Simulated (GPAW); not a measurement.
# Work function of 2H-VSe2 monolayer at several levels, part 2 of 2

Aim: the work function of both faces of 2H-VSe2 monolayer, and its spread over functionals and bases.

GPAW 26.7.0; GPAW, PAW setups; layer in a repeated cell with vacuum, relaxation of atoms and in-plane cell (the session's first sound run).

So far, upper work function (eV): step 3 (the slab's potential, PBE, GPAW) 5.45; step 5 (self-consistent run: xc = "vdW-DF2", GPAW, PAW setups, GPAW) 5.74; step 6 (OptPBE vdW: xc = "optPBE-vdW", GPAW, PAW setups, GPAW) 5.65; step 7 (self-consistent run: xc = "RPBE") 5.33; step 8 (self-consistent run: xc = "LDA") 5.75.

### 9. Real-space grid: mode = "fd"

Level of this step: GPAW, PAW setups; slab in vacuum (GPAW).

A real-space grid is a second complete basis, so it checks the plane-wave result.

Input file run.py:

```python
import json
import numpy as np
from ase import Atoms
from gpaw import GPAW

slab = Atoms(
    ['Se', 'V', 'Se'],
    positions=[
        [-0.00000, 1.93042, 8.00000],
        [-0.00000, 0.00000, 9.60145],
        [-0.00000, 1.93042, 11.20290]],
    cell=[[3.34357, 0.0, 0.0], [-1.67179, 2.89561, 0.0], [0.0, 0.0, 19.2029]],
    pbc=[True, True, False],
    magmoms=[0.0, 1.0, 0.0])

slab.calc = GPAW(mode='fd', h=0.18, xc='PBE', kpts={'size': (12, 12, 1), 'gamma': True},
                 occupations={'name': 'fermi-dirac', 'width': 0.05}, nbands='160%',
                 convergence={'density': 1e-05}, maxiter=200,
                 poissonsolver={'dipolelayer': 'xy'},
                 symmetry={'tolerance': 1e-3}, txt='slab.txt')
result = {}
energy = slab.get_potential_energy()
fermi = slab.calc.get_fermi_level()
v = slab.calc.get_electrostatic_potential().mean((0, 1)) - fermi
n = slab.calc.get_pseudo_density().mean((0, 1))
L = slab.cell[2, 2]
z = np.arange(len(v)) * L / len(v)
low, high = slab.positions[:, 2].min(), slab.positions[:, 2].max()
below, above = np.interp([low - 5.8, high + 5.8], z, v)
slopes = [np.interp(x, z, np.gradient(v, z)) for x in (low - 5.8, high + 5.8)]
eps = np.array([[slab.calc.get_eigenvalues(k, s) for k in range(len(slab.calc.get_ibz_k_points()))]
                for s in range(slab.calc.get_number_of_spins())]) - fermi
top, bottom = eps[eps < 0].max(), eps[eps > 0].min()
dipole = slab.get_dipole_moment()[2]
print(f'energy {energy:.4f} eV, Fermi level {fermi:.4f} eV, dipole {dipole:.5f} e A')
print(f'potential 5.8 A off the faces, from the Fermi level: lower {below:.4f} eV, upper {above:.4f} eV')
print(f'slope of the potential there: lower {slopes[0]:.5f}, upper {slopes[1]:.5f} eV/A')
print(f'nearest levels on the mesh: {top:.4f} and {bottom:.4f} eV')
print('magnetic moment', round(slab.get_magnetic_moment(), 3))
result.update(energy=energy, fermi=fermi, dipole=dipole, below=below, above=above, slopes=slopes, edges=[top, bottom],
              z=z.tolist(), v=v.tolist(), n=n.tolist(), positions=slab.positions.tolist(),
              forces=slab.get_forces(apply_constraint=False).tolist(), moments=slab.get_magnetic_moments().tolist())
json.dump(result, open('result.json', 'w'))
```

Started as:

```
$ OMP_NUM_THREADS=1 OPENBLAS_NUM_THREADS=1 python run.py
```

The log of the run:

```text
energy -17.5831 eV, Fermi level -5.4523 eV, dipole 0.00000 e A
potential 5.8 A off the faces, from the Fermi level: lower 5.4523 eV, upper 5.4523 eV
slope of the potential there: lower -0.00001, upper 0.00001 eV/A
nearest levels on the mesh: -0.1109 and 0.1417 eV
magnetic moment 0.991
```

Run time: 2.8 min. Hardware: 1 thread of Arm Neoverse V2, shared host; peak memory 0.63 GiB.

This step gave:

* dipole along the normal: 4.40e-6 e·Å
* levels nearest the Fermi level on the mesh: -0.1109, 0.1417 eV from the Fermi level
* upper work function: 5.452 eV
* lower work function: 5.452 eV
* site moments: -0.05038, 0.9575, -0.05038 μB
* sum of the site moments: 0.8568 μB

Electrostatic potential energy of an electron (without an applied field's), less the Fermi level, planar mean against z:

```
z (Å)  electrostatic potential energy of an electron (without an applied field's), less the Fermi level, planar mean (eV)
  0.0                                                                                                                5.45
  0.5                                                                                                                5.45
  1.0                                                                                                                5.45
  1.5                                                                                                                5.45
  2.0                                                                                                                5.45
  2.5                                                                                                                5.45
  3.0                                                                                                                5.45
  3.5                                                                                                                5.45
  4.0                                                                                                                5.45
  4.5                                                                                                                5.45
  5.0                                                                                                                5.44
  5.5                                                                                                                5.42
  6.0                                                                                                                5.32
  6.5                                                                                                                4.85
  7.0                                                                                                                2.76
  7.5                                                                                                               -5.68
  8.0                                                                                                               -19.6
  8.5                                                                                                               -7.59
  9.0                                                                                                               -5.09
  9.5                                                                                                               -12.6
 10.0                                                                                                               -8.10
 10.5                                                                                                               -4.49
 11.0                                                                                                               -16.2
 11.5                                                                                                               -12.4
 12.0                                                                                                               0.594
 12.5                                                                                                                4.34
 13.0                                                                                                                5.20
 13.5                                                                                                                5.40
 14.0                                                                                                                5.44
 14.5                                                                                                                5.45
 15.0                                                                                                                5.45
 15.5                                                                                                                5.45
 16.0                                                                                                                5.45
 16.5                                                                                                                5.45
 17.0                                                                                                                5.45
 17.5                                                                                                                5.45
 18.0                                                                                                                5.45
 18.5                                                                                                                5.45
 19.0                                                                                                                5.45
```

The upper face's work function is 5.452 eV, against 5.451 eV in the first plane-wave PBE run at this geometry.

### 10. Atomic orbitals: mode = "lcao"

Atom-centred orbitals end a few angstrom from the surface, which tests how much the density's tail matters.

run.py, as its differences from that of step 9:

```diff
@@ -15,4 +15,4 @@
 
-slab.calc = GPAW(mode='fd', h=0.18, xc='PBE', kpts={'size': (12, 12, 1), 'gamma': True},
-                 occupations={'name': 'fermi-dirac', 'width': 0.05}, nbands='160%',
+slab.calc = GPAW(mode='lcao', basis='dzp', h=0.18, xc='PBE', kpts={'size': (12, 12, 1), 'gamma': True},
+                 occupations={'name': 'fermi-dirac', 'width': 0.05}, nbands='120%',
                  convergence={'density': 1e-05}, maxiter=200,
```

The log of the run:

```text
energy -16.8719 eV, Fermi level -5.4097 eV, dipole 0.00000 e A
potential 5.8 A off the faces, from the Fermi level: lower 5.4097 eV, upper 5.4097 eV
slope of the potential there: lower 0.00000, upper -0.00000 eV/A
nearest levels on the mesh: -0.0991 and 0.1357 eV
magnetic moment 0.99
```

It took 2.1 min on 1 thread; peak memory 0.29 GiB.

This step gave:

```yaml
dipole_along_the_normal: 4.41e-6 e·Å
levels_nearest_the_fermi_level_on_the_mesh: -0.09912, 0.1357 eV from the Fermi level
upper_work_function: 5.410 eV
lower_work_function: 5.410 eV
site_moments: -0.05198, 0.9625, -0.05198 μB
sum_of_the_site_moments: 0.8586 μB
```

The electrostatic potential energy of an electron (without an applied field's), less the Fermi level, planar mean by z:

| z (Å) | electrostatic potential energy of an electron (without an applied field's), less the Fermi level, planar mean (eV) |
| --- | --- |
| 0.0 | 5.41 |
| 0.5 | 5.41 |
| 1.0 | 5.41 |
| 1.5 | 5.41 |
| 2.0 | 5.41 |
| 2.5 | 5.41 |
| 3.0 | 5.41 |
| 3.5 | 5.41 |
| 4.0 | 5.41 |
| 4.5 | 5.41 |
| 5.0 | 5.41 |
| 5.5 | 5.40 |
| 6.0 | 5.33 |
| 6.5 | 4.90 |
| 7.0 | 2.80 |
| 7.5 | -5.70 |
| 8.0 | -19.7 |
| 8.5 | -7.72 |
| 9.0 | -5.21 |
| 9.5 | -12.7 |
| 10.0 | -8.21 |
| 10.5 | -4.63 |
| 11.0 | -16.3 |
| 11.5 | -12.5 |
| 12.0 | 0.612 |
| 12.5 | 4.39 |
| 13.0 | 5.23 |
| 13.5 | 5.39 |
| 14.0 | 5.41 |
| 14.5 | 5.41 |
| 15.0 | 5.41 |
| 15.5 | 5.41 |
| 16.0 | 5.41 |
| 16.5 | 5.41 |
| 17.0 | 5.41 |
| 17.5 | 5.41 |
| 18.0 | 5.41 |
| 18.5 | 5.41 |
| 19.0 | 5.41 |

The upper face's work function is 5.410 eV, against 5.451 eV in the first plane-wave PBE run at this geometry.

### 11. All levels side by side

Times are for 1 thread of Arm Neoverse V2, shared host. Results by setting:

```csv
no.,run,upper work function (eV),time,memory (GiB)
1,pw,5.451,45 s,0.26
2,revPBE,5.338,44 s,0.26
3,vdW DF2,5.740,51 s,0.38
4,optPBE vdW,5.647,51 s,0.39
5,RPBE,5.333,45 s,0.26
6,LDA,5.752,45 s,0.25
7,fd,5.452,2.8 min,0.63
8,lcao,5.410,2.1 min,0.29
```

### 12. Side by side

Results and costs are gathered.

This step: comparison of work functions, dipole and cost (GPAW 26.7.0).

Ladder, by row:

| step | code | work function, upper (eV) | work function, lower (eV) | dipole (e Å) | wall time (s) | peak memory (GiB) | threads |
| --- | --- | --- | --- | --- | --- | --- | --- |
| pw | GPAW | 5.451 | 5.451 | 1.46e-4 | 45.17 | 0.26 | 1 |
| revPBE | GPAW | 5.338 | 5.338 | 1.45e-4 | 44.16 | 0.26 | 1 |
| vdW-DF2 | GPAW | 5.74 | 5.74 | 1.46e-4 | 50.95 | 0.38 | 1 |
| optPBE-vdW | GPAW | 5.647 | 5.647 | 1.46e-4 | 51.26 | 0.39 | 1 |
| RPBE | GPAW | 5.333 | 5.333 | 1.45e-4 | 44.69 | 0.26 | 1 |
| LDA | GPAW | 5.752 | 5.752 | 1.49e-4 | 44.69 | 0.25 | 1 |
| fd | GPAW | 5.452 | 5.452 | 4.40e-6 | 168.8 | 0.63 | 1 |
| lcao | GPAW | 5.41 | 5.41 | 4.41e-6 | 125.4 | 0.29 | 1 |

### 13. Summary of results

| Quantity | Value |
| --- | --- |
| work function, both faces | 5.45 eV |
| dipole along the normal | 1.5e-4 e Å, near the numerical noise |

In words: With plane waves and PBE the work function is 5.45 eV on the upper face and 5.45 eV on the lower. Over the sound runs of the table the upper face's work function spans 5.333 (RPBE) to 5.752 eV (LDA). One magnetic start was tried; another order may lie lower. The layer's cell and atoms come from the relaxation; spin-orbit coupling and temperature are left out.

[Logs are printed without paths, hosts, clocks, repeated set-up lines and the standing remarks that a program may print on its own settings, such as how far it seeks lower states.]

[Hosts, paths, dates, database ids (printed as entryN), source tags and the programs' standing remarks are cut or masked in the printed files.]
